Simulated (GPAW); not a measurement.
Entries from a set of simulations; values are calculated unless marked as measured.

```json
{"subject": "The basis that the transmission of a W chain with a Si atom bridging one bond needs", "lattice_ang": [[9.0, 0.0, 0.0], [0.0, 9.0, 0.0], [0.0, 0.0, 31.7]], "atoms": [["W", 0.5, 0.5, 0.0355], ["W", 0.5, 0.5, 0.1065], ["W", 0.5, 0.5, 0.1774], ["W", 0.5, 0.5, 0.2484], ["W", 0.5, 0.5, 0.3194], ["W", 0.5, 0.5, 0.3904], ["W", 0.5, 0.5, 0.4614], ["Si", 0.7008, 0.5, 0.5], ["W", 0.5, 0.5, 0.5386], ["W", 0.5, 0.5, 0.6096], ["W", 0.5, 0.5, 0.6806], ["W", 0.5, 0.5, 0.7516], ["W", 0.5, 0.5, 0.8226], ["W", 0.5, 0.5, 0.8935], ["W", 0.5, 0.5, 0.9645]], "method": "GPAW LCAO, PAW setups; Landauer transmission from Green's functions with principal layers (ASE), zero bias (and 1 further level or step)", "program": "GPAW 26.7.0", "settings_of_one_run": "DZP basis, PBE, grid spacing 0.2 Å, smearing width 0.1 eV, energies (-3, 3, 0.075) eV, broadening 0.0001 eV, 1×1×3 SCF mesh, 10 k-points along the leads, period 11.25 Å, temperature 300 K, bias (0.1, 0.2, 0.5, 1, 1.5, 2) V", "cost": "6 runs, 13 min in all on 1 thread of Intel Xeon Platinum 8488C (Sapphire Rapids), shared host (the runs of this entry)", "notes": "The geometry was built from estimated bond lengths and not relaxed, so the numbers describe this model structure. The run had no spin polarisation, so a magnetic state, which chains and small molecules with open shells often have, wasn’t tested. Spin-orbit coupling is left out, which matters for the heavy atoms here. The currents use the zero-bias T(E) throughout, which holds only while the bias is small against the distance to the nearest feature.", "results": {"conductance": "5.03 G₀", "transmission_at_the_fermi_level_mean_of_the_spins": "5.03", "thermopower": "about 0 (under 1.5 μV/K)"}}
```

[Logs are printed without paths, hosts, clocks, repeated set-up lines and the standing remarks that a program may print on its own settings, such as how far it seeks lower states.]

[Hosts, paths, dates, database ids (printed as entryN), source tags and the programs' standing remarks are cut or masked in the printed files.]
